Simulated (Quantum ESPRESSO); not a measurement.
# MnIr: turning two sublattices against each other, part 2 of 3

Wanted: bilinear and biquadratic couplings of MnIr from constrained non-collinear runs.

Quantum ESPRESSO 7.5; LDA; plane waves with GBRV 1.5 LDA potentials, no spin-orbit coupling.

So far, largest spin moment in the atom's sphere (μB): step 2 (the collinear order that defines the sublattices) 2.69; step 3 (ferromagnetic, Kohn–Sham states 43, start moments [3.5, 3.5 …) 1.35.

### 4. Angle 0°, no penalty

The two sets tilt by half the angle to either side of z. A collinear state is stationary and needs no penalty.

Contents of pw.in:

```
&CONTROL
  calculation = 'scf'
  prefix = 'pwscf'
  outdir = './tmp'
  pseudo_dir = './pseudo'
  disk_io = 'nowf'
/
&SYSTEM
  ibrav = 0
  nat = 4
  ntyp = 2
  ecutwfc = 34
  ecutrho = 238
  nbnd = 78
  occupations = 'smearing'
  smearing = 'fd'
  degauss = 0.00999582
  noncolin = .true.
  starting_magnetization(1) = 0.1793
  angle1(1) = 0
  angle2(1) = 0
  starting_magnetization(2) = 0
/
&ELECTRONS
  conv_thr = 4d-08
  electron_maxstep = 150
  mixing_beta = 0.3
/
ATOMIC_SPECIES
Mn     54.9380 mn_lda_v1.5.uspp.F.UPF
Ir    192.2170 ir_lda_v1.2.uspp.F.UPF
CELL_PARAMETERS bohr
  10.3023961929    0.0000000000    0.0000000000
   5.1511980965    5.1511980965    0.0000000000
   0.0000000000    0.0000000000    6.8842722720
ATOMIC_POSITIONS crystal
Mn      0.0000000000    0.5000000000    0.5000000000
Mn      0.5000000000    0.5000000000    0.5000000000
Ir      0.0000000000    0.0000000000    0.0000000000
Ir      0.5000000000    0.0000000000    0.0000000000
K_POINTS automatic
3 6 6 0 0 0
```

Command:

```bash
> OMP_NUM_THREADS=1 mpirun -n 4 pw.x -nk 4 -in pw.in > pw.out
```

What it wrote:

```text
[banner, memory and clock lines left out]
Program PWSCF v.7.5 starts

     Found identity + ( -0.5000  0.0000  0.0000) symmetry
     This is a supercell, fractional translations are disabled
     Message from routine setup:
     using ibrav=0 with symmetry is DISCOURAGED, use correct ibrav instead

     bravais-lattice index     =            0
     lattice parameter (alat)  =      10.3024  a.u.
     unit-cell volume          =     365.3462 (a.u.)^3
     number of atoms/cell      =            4
     number of atomic types    =            2
     number of electrons       =        60.00
     number of Kohn-Sham states=           78
     kinetic-energy cutoff     =      34.0000  Ry
     charge density cutoff     =     238.0000  Ry
     scf convergence threshold =      4.0E-08
     mixing beta               =       0.3000
     number of iterations used =            8  plain     mixing
     Exchange-correlation= SLA  PZ   NOGX NOGC
                           (   1   1   0   0   0   0   0)
     Noncollinear calculation without spin-orbit

     [... lines left out ...]
     PseudoPot. # 1 for Mn read from file:
     mn_lda_v1.5.uspp.F.UPF
     Pseudo is Ultrasoft + core correction, Zval = 15.0

     PseudoPot. # 2 for Ir read from file:
     ir_lda_v1.2.uspp.F.UPF
     Pseudo is Ultrasoft + core correction, Zval = 15.0

     atomic species   valence    mass     pseudopotential
     Mn               15.00    54.93800     Mn( 1.00)
     Ir               15.00   192.21700     Ir( 1.00)

     16 Sym. Ops., with inversion, found

   Cartesian axes

     site n.     atom                  positions (alat units)
         1        Mn     tau(   1) = (   0.2500000   0.2500000   0.3341102  )
         2        Mn     tau(   2) = (   0.7500000   0.2500000   0.3341102  )
         3        Ir     tau(   3) = (   0.0000000   0.0000000   0.0000000  )
         4        Ir     tau(   4) = (   0.5000000   0.0000000   0.0000000  )

     number of k points=    24  Fermi-Dirac smearing, width (Ry)=  0.0100

     Dense  grid:    22661 G-vectors     FFT dimensions: (  54,  36,  36)

     Smooth grid:     9785 G-vectors     FFT dimensions: (  40,  27,  25)

     Check: negative core charge=   -0.000022
     Generating pointlists ...
     new r_m :   0.2007 (alat units)  2.0673 (a.u.) for type    1
     new r_m :   0.2007 (alat units)  2.0673 (a.u.) for type    2

     Initial potential from superposition of free atoms

     starting charge      57.9998, renormalised to      60.0000

     negative rho (up, down):  7.335E-01 0.000E+00

     atom number    1 relative position :    0.2500   0.2500   0.3341
     charge :    13.850986  (integrated on a sphere of radius 0.201)
     magnetization :          0.000000    0.000000    2.435965
     magnetization/charge:    0.000000    0.000000    0.175869
     polar coord.: r, theta, phi [deg] :     2.435965    0.000000  360.000000

     atom number    2 relative position :    0.7500   0.2500   0.3341
     charge :    13.850986  (integrated on a sphere of radius 0.201)
     magnetization :          0.000000    0.000000    2.435965
     magnetization/charge:    0.000000    0.000000    0.175869
     polar coord.: r, theta, phi [deg] :     2.435965    0.000000  360.000000

     atom number    3 relative position :    0.0000   0.0000   0.0000
     charge :    13.309598  (integrated on a sphere of radius 0.201)
     magnetization :          0.000000    0.000000    0.049666
     magnetization/charge:    0.000000    0.000000    0.003732
     polar coord.: r, theta, phi [deg] :     0.049666    0.000000  360.000000

     atom number    4 relative position :    0.5000   0.0000   0.0000
     charge :    13.309598  (integrated on a sphere of radius 0.201)
     magnetization :          0.000000    0.000000    0.049666
     magnetization/charge:    0.000000    0.000000    0.003732
     polar coord.: r, theta, phi [deg] :     0.049666    0.000000  360.000000

     Starting wfcs are  100 randomized atomic wfcs

     Self-consistent Calculation

     iteration #  1     ecut=    34.00 Ry     beta= 0.30
     Davidson diagonalization with overlap
     ethr =  1.00E-02,  avg # of iterations =  2.1

     negative rho (up, down):  6.632E-01 0.000E+00

     total energy              =    -785.84096961 Ry
     estimated scf accuracy    <       3.93114544 Ry

     total magnetization       =     0.00     0.00     2.62 Bohr mag/cell
     absolute magnetization    =     3.25 Bohr mag/cell

     [... further iterations left out ...]

     iteration # 17     ecut=    34.00 Ry     beta= 0.30
     Davidson diagonalization with overlap
     ethr =  3.01E-10,  avg # of iterations =  3.5

     negative rho (up, down):  6.102E-01 0.000E+00

     atom number    1 relative position :    0.2500   0.2500   0.3341
     charge :    13.671202  (integrated on a sphere of radius 0.201)
     magnetization :          0.000000   -0.000000    1.350916
     magnetization/charge:    0.000000   -0.000000    0.098815
     polar coord.: r, theta, phi [deg] :     1.350916    0.000000  360.000000

     atom number    2 relative position :    0.7500   0.2500   0.3341
     charge :    13.671202  (integrated on a sphere of radius 0.201)
     magnetization :         -0.000000   -0.000000    1.350916
     magnetization/charge:   -0.000000   -0.000000    0.098815
     polar coord.: r, theta, phi [deg] :     1.350916    0.000000  360.000000

     atom number    3 relative position :    0.0000   0.0000   0.0000
     charge :    12.568757  (integrated on a sphere of radius 0.201)
     magnetization :         -0.000000    0.000000   -0.070070
     magnetization/charge:   -0.000000    0.000000   -0.005575
     polar coord.: r, theta, phi [deg] :     0.070070  180.000000  360.000000

     atom number    4 relative position :    0.5000   0.0000   0.0000
     charge :    12.568769  (integrated on a sphere of radius 0.201)
     magnetization :          0.000000    0.000000   -0.070069
     magnetization/charge:    0.000000    0.000000   -0.005575
     polar coord.: r, theta, phi [deg] :     0.070069  180.000000  360.000000

     End of self-consistent calculation

     [... lines left out ...]
     the Fermi energy is    20.2307 ev

!    total energy              =    -786.15610353 Ry
     estimated scf accuracy    <       0.00000003 Ry
     smearing contrib. (-TS)   =      -0.02679337 Ry
     internal energy E=F+TS    =    -786.12931016 Ry

     The total energy is F=E-TS. E is the sum of the following terms:
     one-electron contribution =    -198.41781214 Ry
     hartree contribution      =     142.16490872 Ry
     xc contribution           =    -152.68570830 Ry
     ewald contribution        =    -577.19069844 Ry

     total magnetization       =     0.00    -0.00     2.60 Bohr mag/cell
     absolute magnetization    =     3.01 Bohr mag/cell

     convergence has been achieved in  17 iterations
```

Elapsed: 48 s, on 4 MPI ranks of Arm Neoverse V1, shared host; peak memory 0.45 GiB.

Spin moment in the atom's sphere by atom:

| atom | x (μB) | y (μB) | z (μB) | size |
| --- | --- | --- | --- | --- |
| Mn1 | 0.00 | 0.00 | 1.35 | 1.35 |
| Mn2 | 0.00 | 0.00 | 1.35 | 1.35 |
| Ir3 | 0.00 | 0.00 | -0.07 | 0.07 |
| Ir4 | 0.00 | 0.00 | -0.07 | 0.07 |

Read from the output:

```yaml
smearing_term_ts: 0.3645 eV
magnetization: 0, 0, 2.601 μB
absolute_magnetization: 3.009 μB
final_state: ferromagnetic
```

### 5. Angle 30°, lambda 2 Ry

A penalty pulls the polar angle of each moment to the typed one; its size and its azimuth are free.

Edit pw.in of step 4 so:

```diff
@@ -10,3 +10,3 @@
   nat = 4
-  ntyp = 2
+  ntyp = 3
   ecutwfc = 34
@@ -19,5 +19,12 @@
   starting_magnetization(1) = 0.1793
-  angle1(1) = 0
+  angle1(1) = 15
   angle2(1) = 0
-  starting_magnetization(2) = 0
+  starting_magnetization(2) = 0.1793
+  angle1(2) = 15
+  angle2(2) = 180
+  starting_magnetization(3) = 0.0047
+  angle1(3) = 180
+  angle2(3) = 0
+  constrained_magnetization = 'atomic direction'
+  lambda = 2
 /
@@ -29,3 +36,4 @@
 ATOMIC_SPECIES
-Mn     54.9380 mn_lda_v1.5.uspp.F.UPF
+Mn1    54.9380 mn_lda_v1.5.uspp.F.UPF
+Mn2    54.9380 mn_lda_v1.5.uspp.F.UPF
 Ir    192.2170 ir_lda_v1.2.uspp.F.UPF
@@ -36,4 +44,4 @@
 ATOMIC_POSITIONS crystal
-Mn      0.0000000000    0.5000000000    0.5000000000
-Mn      0.5000000000    0.5000000000    0.5000000000
+Mn1     0.0000000000    0.5000000000    0.5000000000
+Mn2     0.5000000000    0.5000000000    0.5000000000
 Ir      0.0000000000    0.0000000000    0.0000000000
```

What it wrote:

```text
     [... lines left out ...]
Program PWSCF v.7.5 starts
     [... lines left out ...]
     number of atoms/cell      =            4
     [... lines left out ...]
     number of electrons       =        60.00
     number of Kohn-Sham states=           78
     kinetic-energy cutoff     =      34.0000  Ry
     charge density cutoff     =     238.0000  Ry
     scf convergence threshold =      4.0E-08
     [... lines left out ...]
     Noncollinear calculation without spin-orbit
     [... lines left out ...]
      4 Sym. Ops., with inversion, found ( 2 have fractional translation)
     [... lines left out ...]
     number of k points=    40  Fermi-Dirac smearing, width (Ry)=  0.0100
     [... lines left out ...]
     iteration # 21     ecut=    34.00 Ry     beta= 0.30
     [... lines left out ...]
     constraint energy (Ry) =      0.00029945
     atom number    1 relative position :    0.2500   0.2500   0.3341
     [... lines left out ...]
     magnetization :          0.505814    0.000000    1.674376
     [... lines left out ...]
     atom number    2 relative position :    0.7500   0.2500   0.3341
     [... lines left out ...]
     magnetization :         -0.505847    0.000000    1.674480
     [... lines left out ...]
     atom number    3 relative position :    0.0000   0.0000   0.0000
     [... lines left out ...]
     magnetization :          0.000003    0.000000   -0.062176
     [... lines left out ...]
     atom number    4 relative position :    0.5000   0.0000   0.0000
     [... lines left out ...]
     magnetization :          0.000003   -0.000000   -0.062176
     [... lines left out ...]
     the Fermi energy is    20.2480 ev
!    total energy              =    -786.15845354 Ry
     estimated scf accuracy    <          3.1E-09 Ry
     smearing contrib. (-TS)   =      -0.02639060 Ry
     [... lines left out ...]
     total magnetization       =    -0.00     0.00     3.28 Bohr mag/cell
     absolute magnetization    =     3.88 Bohr mag/cell
     [... lines left out ...]
     convergence has been achieved in  21 iterations
```

The job ended after 96 s (4 MPI ranks; peak memory 0.53 GiB).

Spin moment in the atom's sphere by atom:

| atom | x (μB) | y (μB) | z (μB) | size |
| --- | --- | --- | --- | --- |
| Mn1 | 0.51 | 0.00 | 1.67 | 1.75 |
| Mn2 | -0.51 | 0.00 | 1.67 | 1.75 |
| Ir3 | 0.00 | 0.00 | -0.06 | 0.06 |
| Ir4 | 0.00 | 0.00 | -0.06 | 0.06 |

This step gave:

```
smearing term TS       : 0.3591 eV
magnetization          : 0, 0, 3.281 μB
absolute magnetization : 3.878 μB
penalty energy         : 4.074 meV
final state            : non-collinear
```

### 6. Angle 60°, lambda 2 Ry

Edit pw.in of step 5 so:

```diff
@@ -19,8 +19,8 @@
   starting_magnetization(1) = 0.1793
-  angle1(1) = 15
+  angle1(1) = 30
   angle2(1) = 0
   starting_magnetization(2) = 0.1793
-  angle1(2) = 15
+  angle1(2) = 30
   angle2(2) = 180
-  starting_magnetization(3) = 0.0047
+  starting_magnetization(3) = 0.004
   angle1(3) = 180
```

What it wrote:

```text
     [... lines left out ...]
Program PWSCF v.7.5 starts
     [... lines left out ...]
     number of atoms/cell      =            4
     [... lines left out ...]
     number of electrons       =        60.00
     number of Kohn-Sham states=           78
     kinetic-energy cutoff     =      34.0000  Ry
     charge density cutoff     =     238.0000  Ry
     scf convergence threshold =      4.0E-08
     [... lines left out ...]
     Noncollinear calculation without spin-orbit
     [... lines left out ...]
      4 Sym. Ops., with inversion, found ( 2 have fractional translation)
     [... lines left out ...]
     number of k points=    40  Fermi-Dirac smearing, width (Ry)=  0.0100
     [... lines left out ...]
     iteration # 19     ecut=    34.00 Ry     beta= 0.30
     [... lines left out ...]
     constraint energy (Ry) =      0.00046799
     atom number    1 relative position :    0.2500   0.2500   0.3341
     [... lines left out ...]
     magnetization :          1.177408   -0.000000    1.942769
     [... lines left out ...]
     atom number    2 relative position :    0.7500   0.2500   0.3341
     [... lines left out ...]
     magnetization :         -1.177379    0.000000    1.942816
     [... lines left out ...]
     atom number    3 relative position :    0.0000   0.0000   0.0000
     [... lines left out ...]
     magnetization :          0.000001    0.000000   -0.047820
     [... lines left out ...]
     atom number    4 relative position :    0.5000   0.0000   0.0000
     [... lines left out ...]
     magnetization :          0.000002   -0.000000   -0.047820
     [... lines left out ...]
     the Fermi energy is    20.2896 ev
!    total energy              =    -786.16704668 Ry
     estimated scf accuracy    <       0.00000002 Ry
     smearing contrib. (-TS)   =      -0.02103610 Ry
     [... lines left out ...]
     total magnetization       =     0.00    -0.00     3.87 Bohr mag/cell
     absolute magnetization    =     5.04 Bohr mag/cell
     [... lines left out ...]
     convergence has been achieved in  19 iterations
```

It took 81 s on 4 MPI ranks; peak memory 0.55 GiB; 5.4 min of CPU time.

This step gave:

```yaml
smearing_term_ts: 0.2862 eV
magnetization: 0, 0, 3.87 μB
absolute_magnetization: 5.036 μB
penalty_energy: 6.367 meV
final_state: non-collinear
largest_moment: 2.272 μB
```

### 7. Angle 180°, no penalty

Edit pw.in of step 6 so:

```diff
@@ -19,12 +19,8 @@
   starting_magnetization(1) = 0.1793
-  angle1(1) = 30
+  angle1(1) = 90
   angle2(1) = 0
   starting_magnetization(2) = 0.1793
-  angle1(2) = 30
+  angle1(2) = 90
   angle2(2) = 180
-  starting_magnetization(3) = 0.004
-  angle1(3) = 180
-  angle2(3) = 0
-  constrained_magnetization = 'atomic direction'
-  lambda = 2
+  starting_magnetization(3) = 0
 /
```

What it wrote:

```text
     [... lines left out ...]
Program PWSCF v.7.5 starts
     [... lines left out ...]
     number of atoms/cell      =            4
     [... lines left out ...]
     number of electrons       =        60.00
     number of Kohn-Sham states=           78
     kinetic-energy cutoff     =      34.0000  Ry
     charge density cutoff     =     238.0000  Ry
     scf convergence threshold =      4.0E-08
     [... lines left out ...]
     Noncollinear calculation without spin-orbit
     [... lines left out ...]
      8 Sym. Ops., with inversion, found ( 4 have fractional translation)
     [... lines left out ...]
     number of k points=    32  Fermi-Dirac smearing, width (Ry)=  0.0100
     [... lines left out ...]
     iteration # 15     ecut=    34.00 Ry     beta= 0.30
     [... lines left out ...]
     atom number    1 relative position :    0.2500   0.2500   0.3341
     [... lines left out ...]
     magnetization :          2.688437    0.000000    0.000000
     [... lines left out ...]
     atom number    2 relative position :    0.7500   0.2500   0.3341
     [... lines left out ...]
     magnetization :         -2.688452    0.000000    0.000000
     [... lines left out ...]
     atom number    3 relative position :    0.0000   0.0000   0.0000
     [... lines left out ...]
     magnetization :         -0.000003    0.000000    0.000000
     [... lines left out ...]
     atom number    4 relative position :    0.5000   0.0000   0.0000
     [... lines left out ...]
     magnetization :          0.000001   -0.000000   -0.000000
     [... lines left out ...]
     the Fermi energy is    20.3232 ev
!    total energy              =    -786.20308130 Ry
     estimated scf accuracy    <          9.4E-09 Ry
     smearing contrib. (-TS)   =      -0.01106803 Ry
     [... lines left out ...]
     total magnetization       =    -0.00    -0.00     0.00 Bohr mag/cell
     absolute magnetization    =     5.92 Bohr mag/cell
     convergence has been achieved in  15 iterations
```

Elapsed: 55 s, on 4 MPI ranks; peak memory 0.49 GiB.

Numbers from this step:

* smearing term TS: 0.1506 eV
* magnetization: 0, 0, 0 μB
* absolute magnetization: 5.921 μB
* final state: antiferromagnetic
* largest moment: 2.688 μB

[end of part 2 of 3]

[Logs and program files are shortened in this print: banners, set-up blocks, solver, clock and traceback lines can be left out without a mark of their own.]

[Logs are printed without paths, hosts, clocks, repeated set-up lines and the standing remarks that a program may print on its own settings, such as how far it seeks lower states.]

[Hosts, paths, dates, database ids (printed as entryN), source tags and the programs' standing remarks are cut or masked in the printed files.]

[Where a cell is said to come from a database of computed structures, the database is the Materials Project.]
